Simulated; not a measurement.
**SnI2 (1T monolayer): band gap by G0W0 on PBE**

How far does one-shot GW move the PBE gap of SnI2 (1T monolayer)?

Calculated with an electronic-structure code; PBE, then G0W0 on it, plane waves, PAW.

### 1. Set-up

The cell holds 3 atoms: 1 Sn and 2 I. Cell: a = 4.128 Å, b = 4.128 Å, c = 33.900 Å, α = 90.0°, β = 90.0°, γ = 120.0°. Vacuum lies along c.

The start is a generated structure, not a measured one. Spin-orbit coupling is left out unless a step names it. The default PAW set here is soft_2. Its files were made with PBE. The Coulomb interaction is cut off across the vacuum.

### 2. Relaxation

The structure is relaxed first.

This step: DFT, PBE, plane waves, PAW.

Contents of input.yaml:

```yaml
crystal:
  lattice:
    - [4.1282098, 0.0, 0.0]
    - [-2.0641049, 3.575134559, 0.0]
    - [0.0, 0.0, 33.9]
  atoms:
    - { symbol: Sn, position: [0.0, 0.0, 0.5] }
    - { symbol: I, position: [0.3333333333, 0.6666666667, 0.5494822605] }
    - { symbol: I, position: [0.6666666667, 0.3333333333, 0.4505177395] }
  periodic: [true, true, false]
kpoints:
  mp_grid: { grid: [6, 6, 1] }
hamiltonian:
  xc: pbe
scf:
  occupations: { method: fermi_dirac, width: 0.02 }
relax:
  f_tol: 0.01
  max_steps: 100
  cell: {}
```

Run with:

```
$ dft run input.yaml --threads 3 --pin off --max-ram 92160MiB --backend cuda --events-out ev --progress --plain --runs-dir out --devices 1 --max-vram 13GiB
```

Numbers of over 12 decimals in the logs are rounded to 6 here.

Log:

```text
GPUs: using 1 of 1 available (devices: 1).
Engine: dft, x86_64-unknown-linux-gnu
Pseudopotentials: kind: paw
Pseudopotential: Sn, paw, valence charge 14, recommended cutoff 420 eV (normal), Sn.paw
Pseudopotential: I, paw, valence charge 17, recommended cutoff 420 eV (normal), I.paw
Functional definition: PBE
  parameter kappa = 0.804
  parameter beta = 0.066725
  exchange = pbe_x(kappa = kappa, mu = beta*pi^2/3)
  correlation = pbe_c(beta = beta)
device memory: the entry about to start is reckoned to put 3.9 GiB on a device that reports 36.0 GiB free (of which the cap on the GPU budget leaves the run 13.0 GiB)
GPU FFT provider: cuFFT
GPU libraries: cuBLAS 13.8.2, cuFFT 12.4.0, cuSOLVER 12.3.4
Crystal: 3 atoms, lattice volume = 500.327 Å³
Basis set: ecut = 420 eV, 9665 PW (Γ), exchange–correlation on 60×60×480 points (8 copies of the dense FFT grid, shifted against one another)
Bands: 29, of which v1, the nominal top of the filled ones, is band 24 counted from 1 (23 counted from 0)
Symmetry: 12 space group operations
Space group: P-3m1 (ITA 164), of the structure as read, at distance tolerance 7.9e-5 Å
k-points: 7 of 36
Non-local potential: Sn, projectors of the file, l = 0: 2, l = 1: 2, l = 2: 2, l = 3: 2
Non-local potential: I, projectors of the file, l = 0: 2, l = 1: 2, l = 2: 2, l = 3: 2
PAW form: soft (Blöchl's): semilocal exchange-correlation on the pseudo side does not see the compensation charge
PAW one-centre angular grid: Sn, 590 points (default); XC on 64 Gauss nodes
PAW one-centre angular grid: I, 590 points (default); XC on 64 Gauss nodes
Initial density: superposition of atomic densities (neutral atoms: chi_scale 0, normalization atom), corrected by the library's trained network
Initial wavefunctions: pseudopotential atomic-orbital guess
GPU buffer pool allocated for 216000 grid points (all kernels)
GPU transforms: local potential and band sums: pruned to the plane-wave sphere, on 27×27×225
Functional: x = pbe(κ = 0.804, μ = 0.219515), c = pbe(β = 0.066725)
SCF iter   1: F=—  HF=-21050.538012 eV  |F-HF|=—  |Δ(HF+E_count)|=         —  Δρ=9.90e-4  dr2=9.92e-3  ethr=1.77e-3  ⟨swp⟩=17.1  Hψ=1567  notcnv=0
preconditioner: auto → Resta (q_TF=auto, 1.846 Å⁻¹)  ε∞=1.5  [insulator: Δε(μ)=1.493 eV  Ē_g=9.637 eV  σ=0.020 eV  W_gap=1.00  n_scr=60 (ndim 8)  ℏωp=7.0 eV  f_vac=0.783  D(μ)=0.00/eV (n_scr^D=0)  ε∞_Penn≈1.5  vacuum switching on, ρ_ref=6.7e-3 e/Å³]
SCF iter   2: F=—  HF=-21050.535129 eV  |F-HF|=—  |Δ(HF+E_count)|=   2.88e-3  Δρ=4.21e-4  dr2=6.89e-4  ethr=2.07e-5  ⟨swp⟩=5.4  Hψ=604  notcnv=0  defer=7
SCF iter   3: F=—  HF=-21050.535571 eV  |F-HF|=—  |Δ(HF+E_count)|=   4.41e-4  Δρ=1.65e-4  dr2=1.35e-4  ethr=1.43e-6  ⟨swp⟩=2.6  Hψ=354  notcnv=0  defer=7
SCF iter   4: F=—  HF=-21050.535731 eV  |F-HF|=—  |Δ(HF+E_count)|=   1.61e-4  Δρ=5.19e-5  dr2=4.28e-5  ethr=2.82e-7  ⟨swp⟩=4.3  Hψ=442  notcnv=0  defer=7
SCF iter   5: F=—  HF=-21050.536106 eV  |F-HF|=—  |Δ(HF+E_count)|=   3.75e-4  Δρ=1.46e-5  dr2=9.39e-7  ethr=8.92e-8  ⟨swp⟩=3.7  Hψ=410  notcnv=0  defer=7
SCF iter   6: F=-21050.536108 eV  HF=-21050.536107 eV  |F-HF|=3.80e-7  |Δ(HF+E_count)|=   1.21e-6  Δρ=3.18e-6  dr2=3.28e-8  ethr=2.08e-10  ⟨swp⟩=7.4  Hψ=894  notcnv=0
SCF 1 converged in 6 iterations: F = -21050.536108 eV  dr2 = 3.28e-8
  greatest PAW one-centre occupation: 0.999 electrons in one spin orbital (limit 2), on the I atom at site 2 (counted from 0), in its partial waves of l = 2
relax step   1: F+E_penalty+E_count = -21050.53610780 eV  Δ(F+E_penalty+E_count) = +0.000e0 eV  max|allowed force component| = 2.179e0 eV/Å  Δτ_max = 0.0000 Å  P = +9.104 N/m  Ω = 500.327 Å³  fix = [c, alpha, beta]  reactions: c +0.000 N/m  (6 SCF iters, dr2 threshold 1.00e-7 eV, accepted)
[... from here on, the SCF cycles and remarks between the steps are left out ...]
relax step   2: F+E_penalty+E_count = -21051.26446786 eV  Δ(F+E_penalty+E_count) = -7.284e-1 eV  max|allowed force component| = 8.538e-1 eV/Å  Δτ_max = 0.1948 Å  P = +4.632 N/m  Ω = 512.386 Å³  energy of the carried Pulay correction = -4.453e-4 eV  fix = [c, alpha, beta]  reactions: c +0.000 N/m  (6 SCF iters, dr2 threshold 3.00e-7 eV, accepted)
relax step   3: F+E_penalty+E_count = -21051.51827329 eV  Δ(F+E_penalty+E_count) = -2.538e-1 eV  max|allowed force component| = 1.840e-1 eV/Å  Δτ_max = 0.0725 Å  P = +1.953 N/m  Ω = 543.203 Å³  energy of the carried Pulay correction = -1.537e-3 eV  fix = [c, alpha, beta]  reactions: c +0.000 N/m  (6 SCF iters, dr2 threshold 3.00e-7 eV, accepted)
relax step   4: F+E_penalty+E_count = -21051.59546653 eV  Δ(F+E_penalty+E_count) = -7.719e-2 eV  max|allowed force component| = 3.183e-2 eV/Å  Δτ_max = 0.0174 Å  P = +0.602 N/m  Ω = 578.397 Å³  energy of the carried Pulay correction = -2.707e-3 eV  fix = [c, alpha, beta]  reactions: c +0.000 N/m  (6 SCF iters, dr2 threshold 3.00e-7 eV, accepted)
relax step   5: F+E_penalty+E_count = -21051.61249823 eV  Δ(F+E_penalty+E_count) = -1.703e-2 eV  max|allowed force component| = 6.388e-2 eV/Å  Δτ_max = 0.0396 Å  P = +0.025 N/m  Ω = 603.008 Å³  energy of the carried Pulay correction = -3.482e-3 eV  fix = [c, alpha, beta]  reactions: c +0.000 N/m  (6 SCF iters, dr2 threshold 3.00e-7 eV, accepted)
relax step   6: F+E_penalty+E_count = -21051.61449998 eV  Δ(F+E_penalty+E_count) = -2.002e-3 eV  max|allowed force component| = 2.692e-2 eV/Å  Δτ_max = 0.0409 Å  P = +0.086 N/m  Ω = 609.981 Å³  energy of the carried Pulay correction = -3.695e-3 eV  fix = [c, alpha, beta]  reactions: c +0.000 N/m  (6 SCF iters, dr2 threshold 2.55e-7 eV, accepted)
relax step   7: F+E_penalty+E_count = -21051.61471094 eV  Δ(F+E_penalty+E_count) = -2.110e-4 eV  max|allowed force component| = 6.705e-4 eV/Å  Δτ_max = 0.0053 Å  P = +0.004 N/m  Ω = 611.239 Å³  energy of the carried Pulay correction = -3.733e-3 eV  fix = [c, alpha, beta]  reactions: c +0.000 N/m  (4 SCF iters, dr2 threshold 4.53e-8 eV, accepted)
relax step   8: F+E_penalty+E_count = -21051.61984510 eV  Δ(F+E_penalty+E_count) = -5.134e-3 eV  max|allowed force component| = 1.861e-4 eV/Å  Δτ_max = 0.0000 Å  P = +0.071 N/m  Ω = 611.239 Å³  fix = [c, alpha, beta]  reactions: c +0.000 N/m  stress off target by 7.08e-2 N/m on what of the cell is left free  SCF on the basis re-selected at this cell (its energy is not comparable with the rows above)  (9 SCF iters)
relax step   9: F+E_penalty+E_count = -21051.62004209 eV  Δ(F+E_penalty+E_count) = -1.970e-4 eV  max|allowed force component| = 1.593e-3 eV/Å  Δτ_max = 0.0062 Å  P = +0.014 N/m  Ω = 614.538 Å³  energy of the carried Pulay correction = -7.259e-5 eV  fix = [c, alpha, beta]  reactions: c +0.000 N/m  (5 SCF iters, dr2 threshold 7.03e-9 eV, accepted)
relax step  10: F+E_penalty+E_count = -21051.62010442 eV  Δ(F+E_penalty+E_count) = -6.233e-5 eV  max|allowed force component| = 1.599e-3 eV/Å  Δτ_max = 0.0000 Å  P = +0.014 N/m  Ω = 614.538 Å³  fix = [c, alpha, beta]  reactions: c +0.000 N/m  stress off target by 1.42e-2 N/m on what of the cell is left free  SCF on the basis re-selected at this cell (its energy is not comparable with the rows above)  (7 SCF iters)
basis re-selected at this cell: Δ(F+E_penalty+E_count) = -6.233e-5 eV, ΔP = -0.000 N/m vs the last step (what re-selecting the basis moved, of the pressure what is left beyond the Pulay correction that the steps carried, after the strain that the cell walked since its last selection, with what the two solves' SCF thresholds leave and, on support functions, any second-order correction that the steps lacked; it is no m [...]
SCF converged after 7 iterations
Free energy (F): -21051.620104 eV
Harris-Foulkes:  -21051.620104 eV  (|F-HF|=3.33e-9)
Internal energy: -21051.620104 eV  (E = F + TS)
E sigma→0 (E₀):  -21051.620104 eV
Fermi energy:    -4.971144 eV
--- Per-component energies (eV) ---
  E_band       = -1453.593751
  E_kinetic    = 560.192823
  E_local      = -81046.872976  (includes V_loc(G=0)·N_el)
  E_nonlocal   = -215.226586
  E_hartree    = 40389.789450
  E_xc         = -638.488396
  E_vxc        = -352.173884  (∫ρ·V_xc dr)
  E_paw        = -13763.143657  (= ΣΔE_a)
  E_vpaw       = -1179.092033  (= ΣTr[D̂ρ^β])
  E_aug_tail   = -0.000022  (compensation charges beyond the density's cutoff)
  E_ewald      = 33662.129259
  E_smearing   = -0.000000  (= −TS)
  E_closure    = 0.000000  (closes the sum)
  Σ components = -21051.620104   (vs F -21051.620104, Δ=0.00e0)
--- Forces (eV/Å), atoms counted from 1 ---
  atom   1  Sn     0.00000000     0.00000000     0.00000000
  atom   2  I     -0.00000000     0.00000000    -0.00159909
  atom   3  I      0.00000000    -0.00000000     0.00159909
  max |Σ_I F_I| component: 4.63e-18 eV/Å
--- 2D stress c σ (N/m, compression-positive) ---
        0.014248       0.000000      -0.000000
        0.000000       0.014248       0.000000
       -0.000000       0.000000       0.000000
  P = ½ c Tr σ = 0.0142 N/m
--- Band table (eV; the first three rows and the last of 7) ---
  k-point 0: bands = [... 20 lower, -7.1556, -6.9794, -6.9794, -6.3961, -3.9578, -3.0902, -3.0902, -0.6017, ... 1 higher]
  k-point 1: bands = [... 20 lower, -7.4838, -7.2935, -6.9290, -6.0362, -3.4743, -2.9084, -2.8472, -0.3448, ... 1 higher]
  k-point 2: bands = [... 20 lower, -7.8855, -7.2262, -7.0176, -6.3368, -3.2226, -2.5089, -2.2478, -0.5201, ... 1 higher]
  k-point 6: bands = [... 20 lower, -8.5320, -7.2834, -7.2834, -6.1169, -2.4819, -2.4819, -1.9945, 0.7856, ... 1 higher]
--- Relaxed structure (8 steps of the walk, 8 accepted, 2 SCFs on fresh bases) ---
  F+E_penalty+E_count = -21051.62010442 eV   max|allowed force component| = 1.599e-3 eV/Å   (the final SCF, on the basis selected at the relaxed cell)
  cell:  # Å, volume = 614.5384 Å³
    - [4.575192, 0, 0]
    - [-2.287596, 3.962233, 0]
    - [0, 0, 33.9]
  atoms:
    - { symbol: Sn, position: [0, 0, 0.500000] }
    - { symbol: I, position: [0.333333, 0.666667, 0.554451] }
    - { symbol: I, position: [0.666667, 0.333333, 0.445549] }
```

Wall time 22 s (1 × NVIDIA H100 80GB HBM3 (shared by 6 runs) with 3 threads of AMD EPYC 7R13 (Zen 3), shared host); peak memory 1.1 GiB; 30 s of CPU time.

Step by step:

```
step  energy less that of the first step (eV)  largest force component (eV/Å)  volume (Å³)
   1                                   0.0000                          2.1792       500.33
   2                                  -0.7284                          0.8538       512.39
   3                                  -0.9822                          0.1840       543.20
   4                                  -1.0594                          0.0318       578.40
   5                                  -1.0764                          0.0639       603.01
   6                                  -1.0784                          0.0269       609.98
   7                                  -1.0786                          0.0007       611.24
  8*                                  -1.0837                          0.0002       611.24
   9                                  -1.0839                          0.0016       614.54
 10*                                  -1.0840                          0.0016       614.54
```

Relaxation steps marked * repeat the geometry before them on a plane-wave basis chosen anew for their cell, so energy and pressure can jump there.

The run keeps the 12 symmetry operations that it works with, so distortions that break them were not tested.

| cell as run | before | after | change |
| --- | --- | --- | --- |
| a (Å) | 4.128 | 4.575 | +10.8 % |
| b (Å) | 4.128 | 4.575 | +10.8 % |

The atoms that moved most (Å, along periodic axes as changes of fractional coordinates times the final cell, across vacuum about the mean position):

```
atom     dx     dy      dz  length
  I3  0.000  0.000  -0.168   0.168
  I2  0.000  0.000   0.168   0.168
```

Final coordinates:

```xyz
3
Lattice="4.5752 0.0000 0.0000 -2.2876 3.9622 0.0000 0.0000 0.0000 33.9000" Properties=species:S:1:pos:R:3
Sn    0.0000    0.0000   16.9500
I     0.0000    2.6415   18.7959
I     2.2876    1.3207   15.1041
```

The program's warnings for this run: band table not solved further.

### 3. Bands along the symmetry lines

Levels along a band path and on the mesh show where this functional puts the band edges.

The cell differs from the one that the last finished run ended in (c 33.900 → 30.600 Å).

Contents of input.yaml:

```yaml
crystal:
  lattice:
    - [4.575192308, 0.0, 0.0]
    - [-2.287596154, 3.962232766, 0.0]
    - [0.0, 0.0, 30.6]
  atoms:
    - { symbol: Sn, position: [0.0, 0.0, 0.5] }
    - { symbol: I, position: [0.3333333333, 0.6666666667, 0.5603230293] }
    - { symbol: I, position: [0.6666666667, 0.3333333333, 0.4396769707] }
  periodic: [true, true, false]
kpoints:
  mp_grid: { grid: [6, 6, 1] }
  band_path:
    path:
      - [0, 0, 0]
      - [0.5, 0, 0]
      - [0.3333333333333, 0.3333333333333, 0]
      - [0, 0, 0]
    npoints: 10
hamiltonian:
  xc: pbe
scf:
  occupations: { method: fermi_dirac, width: 0.02 }
  n_extra_bands: 5
output:
  eigenvalues: true
  forces: true
  stress: true
  write_density: true
  write_potential: true
  elf: true
  volumetric_format: npy
```

Log:

```text
[...]
GPUs: using 1 of 1 available (devices: 1).
[...]
GPU FFT provider: cuFFT
GPU libraries: cuBLAS 13.8.2, cuFFT 12.4.0, cuSOLVER 12.3.4
Crystal: 3 atoms, lattice volume = 554.716 Å³
Basis set: ecut = 420 eV, 10873 PW (Γ), exchange–correlation on 64×64×432 points (8 copies of the dense FFT grid, shifted against one another)
Bands: 29, of which v1, the nominal top of the filled ones, is band 24 counted from 1 (23 counted from 0)
Symmetry: 12 space group operations
[...]
k-points: 7 of 36
[...]
GPU buffer pool allocated for 221184 grid points (all kernels)
[...]
SCF iter   1: F=—  HF=-21051.621617 eV  |F-HF|=—  |Δ(HF+E_count)|=         —  Δρ=5.68e-4  dr2=5.98e-3  ethr=1.77e-3  ⟨swp⟩=15.6  Hψ=1382  notcnv=0
[...]
SCF iter   6: F=-21051.620105 eV  HF=-21051.620105 eV  |F-HF|=1.78e-8  |Δ(HF+E_count)|=   2.84e-6  Δρ=3.06e-6  dr2=4.98e-8  ethr=2.08e-10  ⟨swp⟩=21.6  Hψ=2110  notcnv=0
SCF 1 converged in 6 iterations: F = -21051.620105 eV  dr2 = 4.98e-8
[...]
NSCF: frozen V_eff on 31 k-points
WARN: The output density's exchange-correlation potential varies sharply where the density is thin. Do not read a vacuum level from v_tot or v_xc, or from such a field of the output density. On a cell that repeats whose density bears no net charge and no dipole along the vacuum's axis use v_es (v_loc + v_h of the components); under efield.dipole_correction with no amplitude use v_es + v_field, which holds any externa [...]
SCF converged after 6 iterations
Free energy (F): -21051.620105 eV
[...]
Internal energy: -21051.620105 eV  (E = F + TS)
E sigma→0 (E₀):  -21051.620105 eV
Fermi energy:    -4.971321 eV
[...]
--- Forces (eV/Å), atoms counted from 1 ---
  atom   1  Sn    -0.00000000    -0.00000000     0.00000000
  atom   2  I      0.00000000    -0.00000000    -0.00159847
  atom   3  I     -0.00000000     0.00000000     0.00159847
  max |Σ_I F_I| component: 4.63e-18 eV/Å
--- 2D stress c σ (N/m, compression-positive) ---
        0.014229       0.000000       0.000000
        0.000000       0.014229       0.000000
        0.000000       0.000000       0.000000
  P = ½ c Tr σ = 0.0142 N/m
--- Band table (eV; the first three rows and the last of 7) ---
  k-point 0: bands = [... 20 lower, -7.1557, -6.9796, -6.9796, -6.3963, -3.9579, -3.0904, -3.0904, -0.6013, ... 1 higher]
  k-point 1: bands = [... 20 lower, -7.4840, -7.2937, -6.9292, -6.0363, -3.4745, -2.9086, -2.8474, -0.3445, ... 1 higher]
  k-point 2: bands = [... 20 lower, -7.8857, -7.2264, -7.0178, -6.3370, -3.2228, -2.5091, -2.2480, -0.5202, ... 1 higher]
  k-point 6: bands = [... 20 lower, -8.5322, -7.2836, -7.2836, -6.1171, -2.4821, -2.4821, -1.9947, 0.7854, ... 1 higher]
```

Wall time 7.3 s (1 × NVIDIA H100 80GB HBM3 (shared by 6 runs) with 3 threads); peak memory 1.2 GiB; 8.4 s of CPU time.

Numbers from this step:

| Property | Result |
| --- | --- |
| filled bands | 24 |
| gap | 2.046 eV |
| valence top at | k = (0.133, 0.133, 0.000) |
| conduction bottom at | Γ |
| least direct gap | 2.433 eV |
| cell height | 30.60 Å |
| thickness between outer atoms | 3.692 Å |
| ionisation potential (top face) | 6.004 eV |
| electron affinity (top face) | 3.958 eV |

Over mesh and path the gap is 2.046 eV, from k = (0.133, 0.133, 0.000) to k = Γ. The least direct gap found is 2.433 eV, at k = (0.050, 0.000, 0.000). On the 6×6×1 mesh alone the same run gives 2.075 eV, so that mesh misses an edge of PBE: 2.075 − 2.046 = +0.029 eV. The program's warnings for this run: xc potential rough in thin density.

Electronic bands along the path, in eV, zero at the top of the highest nominally filled band:

```
  point  band 21  band 22  band 23  band 24  band 25  band 26  band 27  band 28
      Γ    -1.15    -0.98    -0.98    -0.39     2.05     2.91     2.91     5.40
halfway    -1.70    -1.26    -0.96    -0.11     2.66     3.35     3.52     5.69
      M    -2.04    -1.22    -1.07    -0.60     2.85     3.60     3.83     5.22
halfway    -2.21    -1.28    -1.21    -0.26     3.33     3.47     3.86     5.70
      K    -2.53    -1.28    -1.28    -0.11     3.52     3.52     4.01     6.79
halfway    -1.63    -1.30    -1.10    -0.03     3.00     3.27     3.57     5.89
      Γ    -1.15    -0.98    -0.98    -0.39     2.05     2.91     2.91     5.40
```

Valence density in the ca plane at fractional y = 0.000, with atoms of Sn within 0.2 Å of it. It is the smooth field of the valence electrons, not physical close to the nuclei.

Ten steps, logarithmic in the rise over the least value, from '0' (0 e/Å³) to '9' (14 e/Å³), each cell a mean:
```
00000000000000000000013689742100000000000000
00000000000000000000012456531000000000000000
00000000000000000000011223211100000000000000
00000000000000000001111111111111000000000000
00000000000000000011111100011111100000000000
00000000000000000112211100011221100000000000
00000000000000000011211100011221100000000000
00000000000000000011111111111111100000000000
00000000000000000001111122111110000000000000
00000000000000000000011344321000000000000000
00000000000000000000012578641000000000000000
00000000000000000000013699852100000000000000
```
Columns run along c (16.0 Å, from fractional 0.21 to 0.73 of the cell), rows up along a (4.6 Å). Atoms in or near the plane, at fractional coordinates: Sn at (0.50, 0.00).

Electrostatic potential energy in the ca plane at fractional y = 0.000, with atoms of Sn within 0.2 Å of it. With pseudopotentials it is smooth inside the atoms' cores, unlike the true potential.

Ten even steps from '0' (-17 eV) to '9' (0 eV), each cell a mean:
```
99999999999999999999861189603789999999999999
99999999999999999999873001005789999999999999
99999999999999999999886411257889999999999999
99999999999999999998888766678888999999999999
99999999999999999987778888888777899999999999
99999999999999999887678888887767899999999999
99999999999999999987778888888777899999999999
99999999999999999988788877788878899999999999
99999999999999999998887644567889999999999999
99999999999999999999875100026889999999999999
99999999999999999999862056204789999999999999
99999999999999999999860399802789999999999999
```
Columns run along c (16.0 Å, from fractional 0.21 to 0.73 of the cell; values clipped at the 3rd and 97th percentile), rows up along a (4.6 Å). Atoms in or near the plane, at fractional coordinates: Sn at (0.50, 0.00).

[end of part 1 of 2]

[Paths, hosts, dates, memory and timing lines, banners, echoed tables and standing remarks are left out of the program output.]

[Logs are printed without paths, hosts, clocks, repeated set-up lines and the standing remarks that a program may print on its own settings, such as how far it seeks lower states.]

[Runs of the session that timed out or met a known fault of the program may be left out.]

[Cells called generated may have been cut or substituted from an entry of the Crystallography Open Database or the Materials Project.]

[Hosts, paths, dates, database ids (printed as entryN), source tags and the programs' standing remarks are cut or masked in the printed files.]
